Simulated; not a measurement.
```xyz
5
Lattice="3.113 0.000 0.000 -1.556 2.696 0.000 0.000 0.000 32.600" Properties=species:S:1:pos:R:3 subject="W2CO2 monolayer: the cell at rest" method="DFT PBE, scalar-relativistic, plane waves, PAW" program="unnamed code" settings_of_one_run="cutoff 420 eV, 18×18×1 k-mesh, Methfessel-Paxton occupations, smearing width 0.15 eV" cost="4 runs, 37 s in all on 8 threads of Arm Neoverse V2, shared host (the runs of this entry)" notes="Values taken over the cell’s volume include its vacuum. The program’s warnings: xc potential rough in thin density. Spin-orbit coupling is left out, which can matter for the heavy elements here. The starting cell was built on a prototype and not taken from a measurement." space_group_after_relaxation_within_0p01_a="P-3m1" lattice_constant_a="3.113 Å" lattice_constant_b="3.113 Å" area_per_atom="1.68 Å²"
C     0.000    0.000   10.000
W     0.000    1.797   11.104
W     1.556    0.899    8.896
O     1.556    0.899   12.238
O     0.000    1.797    7.762
```

[Logs are printed without paths, hosts, clocks, repeated set-up lines and the standing remarks that a program may print on its own settings, such as how far it seeks lower states.]

[Hosts, paths, dates, database ids (printed as entryN), source tags and the programs' standing remarks are cut or masked in the printed files.]
